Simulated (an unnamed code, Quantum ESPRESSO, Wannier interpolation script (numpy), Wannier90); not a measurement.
# free-standing square Ru monolayer, spacing 3.288 A: intrinsic Hall effects

Wanted: a Wannier model of free-standing square Ru monolayer, spacing 3.288 A with spin–orbit coupling, checked against the run, and its Hall response.

Program: the unnamed code. Level of theory: PBEsol, plane waves, spinors with spin–orbit coupling; Wannier interpolation. Results are calculated unless marked as measured.

Most raw output is cut from this account.

### 1. Starting point

The cell holds 1 atom: 1 Ru. Its edges and angles: a = 3.288 Å, b = 3.288 Å, c = 14.000 Å, α = 90.0°, β = 90.0°, γ = 90.0°. model lattice. Vacuum lies along c.

Coordinates:

```cif
data_structure
_symmetry_space_group_name_H-M 'P 1'
_symmetry_Int_Tables_number 1
_cell_length_a 3.2880
_cell_length_b 3.2880
_cell_length_c 14.0000
_cell_angle_alpha 90.000
_cell_angle_beta 90.000
_cell_angle_gamma 90.000
_cell_volume 151.35
loop_
_atom_site_label
_atom_site_type_symbol
_atom_site_fract_x
_atom_site_fract_y
_atom_site_fract_z
_atom_site_occupancy
Ru1 Ru 0.00000 0.00000 0.50000 1
```

 

### 2. The state with spin–orbit coupling

Anomalous and spin Hall currents need spin–orbit coupling here, so the states are spinors from the start. The run fixes the density and the energy scale for the windows of the Wannier step. With the coupling on, the direction of the moments lowers the symmetry and decides which components may be finite. A path through the zone is solved too, as a test for the model.

Starting order: parallel moments, majority spin along (0.00, 0.00, 1.00).

The input, input.yaml:

```yaml
crystal:
  lattice:
    - [3.288, 0.0, 0.0]
    - [0.0, 3.288, 0.0]
    - [0.0, 0.0, 14.0]
  atoms:
    - { symbol: Ru, position: [0.0, 0.0, 0.5], spin: 1.5, spin_axis: [0.0, 0.0, 1.0] }
kpoints:
  mp_grid: { grid: [6, 6, 1] }
  band_path:
    path: [[0.0, 0.0, 0.0], [0.0, 0.5, 0.0], [0.5, 0.5, 0.0], [0.0, 0.0, 0.0]]
    npoints: 15
scf:
  occupations: { method: fermi_dirac, width: 0.05 }
  n_extra_bands: 12
  max_iter: 120
hamiltonian:
  xc: pbesol
  pseudopotentials: { kind: nc_fr }
magnetization:
  noncollinear: true
  spin_orbit: true
basis:
  ecutwfc: 910.0
output:
  write_bands: true
  eigenvalues: true
checkpoint:
  write: ck
```

Command:

```
> dft run input.yaml --threads 2 --pin off --max-ram 6144MiB --backend cpu --events-out ev --progress --plain --runs-dir out
```

It took 43 s on 2 threads of Arm Neoverse V2, shared host; peak memory 0.96 GiB; 86 s of CPU time.

Numbers from this step:

```yaml
fermi_energy: -1.928 eV
magnetization: 3.135 μB
```

Spin moment about the atom, smooth weight 0.5 Å wide by atom:

```
atom  x (μB)  y (μB)  z (μB)  size
 Ru1    0.00    0.00    2.31  2.31
```

The run ends ferromagnetic, in the typed pattern.

The cutoff lies under the one recommended for these potentials, to save time; total energies need not be converged at it.

### 3. The Wannier set

The dense sums are done on a tight-binding model made from this coarse mesh. The frozen window covers the Fermi energy, where the model has to be best; the outer window reaches high to give the trial orbitals states to project on.

Trial orbitals: Ru 5s, Ru 5p and Ru 4d (18 spinor functions). The windows are counted from the Fermi energy of the run before: outer to 38.0 eV above it, frozen to 3.0 eV.

input.yaml, the sections that differ from step 2:

```yaml
kpoints:
  mp_grid: { grid: [6, 6, 1] }
checkpoint:
  read: ck
  post_process_only: true
output:
  wannier:
    kmesh: [4, 4, 1]
    projections:
      - { species: Ru, l: s, shell: 5 }
      - { species: Ru, l: p, shell: 5 }
      - { species: Ru, l: d, shell: 4 }
    seedname: w
    disentanglement:
      window: [-5.35, 36.07]
      frozen_window: [-5.35, 1.07]
      conv_tol: 1.0e-07
      mix: 1.0
    minimise: true
    conv_tol: 1.0e-05
    max_iter: 1500
    write_tb: true
    ahc: { kmesh: [16, 16, 1], sigma_tolerance_s_per_cm: 10.0 }
# crystal, scf, hamiltonian, magnetization, basis: as in step 2
```

Elapsed: 4.7 min, on 2 threads; peak memory 2.3 GiB.

Read from the output:

* gauge-invariant spread: 18.23 Å²
* total spread: 23.32 Å²
* line searches of the spread: 68
* subspace iterations: 51
* mean miss of frozen states between mesh points: 0.03408 eV

w.ahc.toml

```text
mesh = [16, 16, 1]
sigma_tolerance_s_per_cm = 10.0
# the errors of sigma are of its sum over the zone: they say nothing of the Wannier model that is summed
dis_n_iter = 51
dis_converged = true
minimise_n_iter = 68
minimise_converged = true
minimise_end = "settled"
b_vectors_match_mmn = true
fermi_source = "both-meshes"

[[fermi]]
fermi_ev = -1.9396
sigma_source = "wannier-interpolation"
sigma_s_per_cm = [-0.1069, -0.1057, -135.1059]

[fermi.scan]
fermi_ev = -1.9396
bz_sum = "stratified"
sigma_s_per_cm = [-0.1069, -0.1057, -135.1059]
sigma_error_s_per_cm = [0.0165, 0.0212, 6.2395]
stratified_sigma_s_per_cm = [-0.1069, -0.1057, -135.1059]
stratified_standard_error_s_per_cm = [0.0165, 0.0212, 6.2395]
near_crossing_error_s_per_cm = 7.6039
filled_states_min_max = [7, 9]
cells_refined = 16

[fermi.scan.terms_ang2]
omega_bar = [0.0000, 0.0000, 0.0010]
d_a = [0.0006, 0.0006, 0.0408]
d_d = [0.0000, 0.0000, 0.7982]
```

The run warns that some states missed the solver's threshold; the test on the path below shows whether that reached the model.

### 4. Interpolation on dense meshes

The Berry curvature peaks sharply where spin–orbit coupling splits states near the Fermi energy, so the sum is repeated on finer meshes, and a temperature smooths the occupation step.

A script picks the subspace from the projections, lowers the spread by a short descent, and takes spin and orbital operators from the orthonormalised projections. Pairs of states closer than 0.02 eV are damped in the spin and orbital sums (the key broadening serves the optics alone). Meshes are rounded to multiples of the Wannier mesh, and the results are averaged over the point group, which imposes its zeros and equalities. The tops of the windows are set anew from the energies on the Wannier mesh. The cell holds 14.0 Å along the normal, vacuum included. Logs give S/cm of that cell; tables and results give the sheet's conductance, and components with a current or field along the normal have no meaning. The axis is that of the majority spin, which the programs print as a positive magnetization.

The input, berry.in:

```
seed = w
model = projections
fermi_energy = -1.92804
temperature = 100
threads = 2
electrons = 8
moments = -0.000 -0.000 2.313
meshes = 48 48 1  108 108 1  160 160 1
reduce_mesh = true
outer_window = -5.35 35.70
frozen_window = -5.35 1.07
subspace_iterations = 15
spread_steps = 150
start = atomic
broadening = 0.2
plane = -0.5 -0.5 -0.0  1 0 0  0 1 0
plane_points = 61
node_window = 0.2
node_mesh = 14
tight_binding_limit = true
bands_file = bands.tsv
path = 0 0 0  0 0.5 0  0.5 0.5 0  0 0 0
check_window = 1.5
```

Command:

```
> python berry.py berry.in
```

Wall time 7.3 s (2 threads); peak memory 0.29 GiB.

The model follows the run's bands within 1.5 eV of the Fermi energy to 17 meV r.m.s. and 118 meV at worst, inside the 50 and 400 meV that were set as limits.

Wannier model against the run's bands. The electronic bands at the labelled points (eV, zero at the Fermi level of the self-consistent run; # counts the bands kept):

```
          point     #5     #6     #7     #8     #9   #10   #11   #12
              Γ  -1.49  -1.35  -1.08  -0.85   0.17  0.53  0.68  1.23
0.47 of the way  -1.64  -1.35  -1.13  -0.58  -0.08  0.35  0.65  0.89
              X  -1.34  -1.04  -0.59   0.51   0.62  0.71  1.49  1.95
0.47 of the way  -1.35  -0.46  -0.41  -0.05   0.21  0.73  2.43  2.61
              M  -0.99  -0.34  -0.31  -0.09   0.80  1.60  4.58  4.86
0.47 of the way  -1.56  -0.55  -0.40  -0.14  -0.05  0.12  0.45  0.93
              Γ  -1.49  -1.35  -1.08  -0.85   0.17  0.53  0.68  1.23
```

The same for DFT:

```
point     #5     #6     #7     #8    #9   #10   #11   #12
    Γ  -1.49  -1.35  -1.08  -0.85  0.17  0.53  0.68  1.23
    X  -1.34  -1.04  -0.59   0.51  0.62  0.70  1.49  1.95
    M  -0.99  -0.34  -0.31  -0.09  0.80  1.60  4.19  4.45
    Γ  -1.49  -1.35  -1.08  -0.85  0.17  0.53  0.68  1.23
```

On the meshes from coarse to fine the Hall conductance at 100 K reads -0.448, -0.461 and -0.453 e²/h. The last step changes it by about 2 %, so at the Fermi energy the sum has settled for this model.

On the meshes from coarse to fine the spin Hall component z:xy at 100 K reads -0.155, -0.168 and -0.164 (hbar/e) e²/h. The last step changes it by about 3 %, so at the Fermi energy the sum has settled for this model.

T = 100 K, mesh [160, 160, 1]. Anomalous Hall conductivity, xy against shift of the Fermi energy, zero at the neutral filling:

```
shift of the Fermi energy (eV)  anomalous Hall conductivity, xy (e²/h)
                         -1.50                                   -1.58
                         -1.40                                   -1.23
                         -1.30                                   -1.72
                         -1.20                                   -2.01
                         -1.10                                  -0.933
                         -1.00                                  -0.538
                         -0.90                                  -0.424
                         -0.80                                  -0.404
                         -0.65                                  -0.467
                         -0.55                                  -0.584
                         -0.45                                  -0.638
                         -0.35                                   -1.81
                         -0.25                                   -2.34
                         -0.15                                   -1.88
                         -0.05                                  -0.719
                          0.00                                  -0.453
                          0.05                                  -0.344
                          0.15                                   0.161
                          0.25                                   0.387
                          0.35                                    0.72
                          0.45                                    1.41
                          0.55                                    2.31
                          0.65                                    1.32
                          0.80                                   0.527
                          0.90                                   0.369
                          1.00                                   0.284
                          1.10                                   0.227
                          1.20                                    0.19
                          1.30                                   0.163
                          1.40                                   0.141
                          1.50                                   0.124
```

Bands and moments of 0 K. Anomalous Nernst conductivity, xy against T:

```
T (K)  anomalous Nernst conductivity, xy (nA/K)
   50                                    -0.188
  100                                    -0.357
  150                                    -0.543
  200                                    -0.792
  300                                     -1.42
  400                                     -2.10
  500                                     -2.73
```

T = 100 K, mesh [160, 160, 1]. Spin Hall conductivity, z:xy against shift of the Fermi energy, zero at the neutral filling:

```
shift of the Fermi energy (eV)  spin Hall conductivity, z:xy ((hbar/e) e²/h)
                         -1.50                                         0.299
                         -1.40                                         0.412
                         -1.35                                         0.464
                         -1.25                                         0.898
                         -1.20                                         0.898
                         -1.10                                         0.395
                         -1.00                                         0.183
                         -0.95                                          0.13
                         -0.85                                         0.057
                         -0.75                                        -0.004
                         -0.70                                        -0.036
                         -0.60                                        -0.115
                         -0.55                                        -0.173
                         -0.45                                        -0.498
                         -0.35                                         -1.02
                         -0.30                                         -1.13
                         -0.20                                         -1.26
                         -0.10                                        -0.538
                         -0.05                                        -0.283
                          0.00                                        -0.164
                          0.05                                          -0.3
                          0.10                                        -0.166
                          0.20                                         0.046
                          0.30                                          0.21
                          0.35                                          0.32
                          0.45                                         0.661
                          0.55                                          1.11
                          0.60                                         0.999
                          0.70                                         0.325
                          0.75                                         0.346
                          0.85                                         0.258
                          0.95                                         0.198
                          1.00                                         0.179
                          1.10                                         0.148
                          1.20                                         0.127
                          1.25                                         0.118
                          1.35                                         0.105
                          1.40                                         0.099
                          1.50                                          0.09
```

Sign(Ω) log10(1 + |Ω|/Å²), Ω along z of the filled states over k along [1.0, 0.0, 0.0] and k along [0.0, 1.0, 0.0].

Ten even steps from '0' (-0.34) to '9' (1.06), each cell a mean:
```
333333563234333333432365333333
333333563244333333442365333333
333333673244333333442376333333
333334872124333333421278433333
445567972210000000012279765544
666667665432111111234566766666
333321355432211112234553123333
224320233222222222222332023422
444441122222222222222221144444
333332011222222222222110233333
333332011222222222222110233333
333332011222222222222110233333
333332011222222222222110233333
444441122222222222222221144444
224320233222222222222332023422
333321355432211112234553123333
666667665432111111234566766666
445567972210000000012279765544
333334872124333333421278433333
333333673244333333442376333333
333333563244333333442365333333
333333563234333333432365333333
```
Columns: k along [1.0, 0.0, 0.0] from -0.5 to 0.5; rows upwards: k along [0.0, 1.0, 0.0] from -0.5 to 0.5.

### 5. The same on the program's own minimised functions

The Hall conductivity doesn't hang on the choice of functions if both span the same states, so a second set is a check.

The input, berry.in:

```
seed = w
model = tb_file
fermi_energy = -1.92804
temperature = 100
threads = 2
electrons = 8
moments = -0.000 -0.000 2.313
meshes = 48 48 1  108 108 1
all_quantities = false
reduce_mesh = true
bands_file = bands.tsv
path = 0 0 0  0 0.5 0  0.5 0.5 0  0 0 0
check_window = 1.5
```

Command:

```
> python berry.py berry.in
```

The job ended after 0.98 s (2 threads; peak memory 0.08 GiB; 1.5 s of CPU time).

This step gave:

```
miss along the path near the Fermi energy, r.m.s. : 0.01966 eV
total spread                                      : 23.32 Å²
```

On the same mesh the Hall value goes from -0.461 to -0.310 e²/h, a change of 33 %, so this choice matters. The Nernst value goes from -0.37 to -0.59 nA/K.

### 6. Another try

One choice of the model is changed to see whether the results hang on it: a higher frozen window.

The input, berry.in:

```
seed = w
model = projections
fermi_energy = -1.92804
temperature = 100
threads = 2
electrons = 8
moments = -0.000 -0.000 2.313
meshes = 48 48 1  108 108 1
reduce_mesh = true
outer_window = -5.35 35.70
subspace_iterations = 15
spread_steps = 150
start = atomic
broadening = 0.2
frozen_window = -5.35 3.59
bands_file = bands.tsv
path = 0 0 0  0 0.5 0  0.5 0.5 0  0 0 0
check_window = 1.5
```

Command:

```
> python berry.py berry.in
```

Elapsed: 4.8 s, on 2 threads; peak memory 0.29 GiB; 6 s of CPU time.

Numbers from this step:

- gauge-invariant spread: 28.87 Å²
- miss along the path near the Fermi energy, r.m.s.: 0.04683 eV
- miss along the path near the Fermi energy, largest: 0.4710 eV
- total spread: 47.63 Å²

The miss along the path goes from 17 to 47 meV r.m.s. That is beyond the limits, so its sums don't count.

### 7. A variant

One choice of the model is changed to see whether the results hang on it: neither subspace iterations nor spread descent (projections alone).

berry.in: that of step 6 with these lines changed.

```diff
@@ -10,7 +10,7 @@
 outer_window = -5.35 35.70
-subspace_iterations = 15
-spread_steps = 150
+frozen_window = -5.35 1.07
 start = atomic
 broadening = 0.2
-frozen_window = -5.35 3.59
+spread_steps = 0
+subspace_iterations = 0
 bands_file = bands.tsv
```

Command:

```
> python berry.py berry.in
```

The job ended after 2.5 s (2 threads; peak memory 0.29 GiB; 3.6 s of CPU time).

This step gave:

```yaml
gauge_invariant_spread: 26.56 Å²
miss_along_the_path_near_the_fermi_energy_r_m_s: 0.06813 eV
miss_along_the_path_near_the_fermi_energy_largest: 0.4735 eV
total_spread: 39.22 Å²
```

The miss along the path goes from 17 to 68 meV r.m.s. That is beyond the limits, so its sums don't count.

### 8. Size in conductance quanta

The log gives -125.3 S/cm for a cell 14.00 Å high. A sheet's conductance is that value times the height: -125.3 S/cm × 14.00×10⁻⁸ cm = -1.754×10⁻⁵ S. One quantum is e²/h = 3.874×10⁻⁵ S, so the sheet carries -0.453 e²/h, whatever the vacuum.

### 9. Results

| Item | Value |
| --- | --- |
| state | ferromagnetic |
| anomalous Hall conductivity at 100 K, σ_xy | -0.453 e²/h |
| anomalous Nernst conductivity at 100 K, α_xy | -0.357 nA/K |
| spin Hall conductivity z:xy (spin:current,field) at 100 K | -0.164 (hbar/e) e²/h |
| Wannier functions | 18, miss along the path 17 meV r.m.s. near the Fermi energy |

At 100 K the intrinsic Hall conductivity of the sheet is -0.453 e²/h. The spin Hall conductivity z:xy is -0.164 (hbar/e) e²/h. Within ±1.0 eV this spin Hall component is largest in size, about -1.3, with the Fermi energy shifted by -0.20 eV, and it changes sign in that range; away from zero shift the mesh wasn't checked. Two sets of Wannier functions give Hall values 33 % apart on the same mesh, more than the last mesh step, so the model limits the accuracy; the Wannier mesh, the windows and the projections are the settings to tighten. A shift of the Fermi energy by ±0.1 eV moves the largest component between -1.21 and -0.015 e²/h, so doping, disorder or another functional can change it much. Leaving out the off-diagonal position elements (the tight-binding limit) moves the Hall vector by 1.5 %. The curvature on the map reaches about 12 Å². In the results only the spin Hall component with the spin along the moments is given; where spin–orbit splittings are small, it also hangs on the damping of close pairs (0.02 eV here). Only the intrinsic part is computed; wherever there are carriers, scattering adds side-jump and skew parts of either sign. The typed magnetic state was kept; it was not shown to be the lowest, and a real sample may order otherwise. The atoms were not relaxed.

[Logs and program files are shortened in this print: banners, set-up blocks, solver, clock and traceback lines can be left out without a mark of their own.]

[Logs are printed without paths, hosts, clocks, repeated set-up lines and the standing remarks that a program may print on its own settings, such as how far it seeks lower states.]

[Hosts, paths, dates, database ids (printed as entryN), source tags and the programs' standing remarks are cut or masked in the printed files.]

[Where a cell is said to come from a database of computed structures, the database is the Materials Project.]

[Lattice constants of own cells that a recipe calls measured were typed without a cited source.]

[This study's Quantum ESPRESSO runs used version 7.5.]
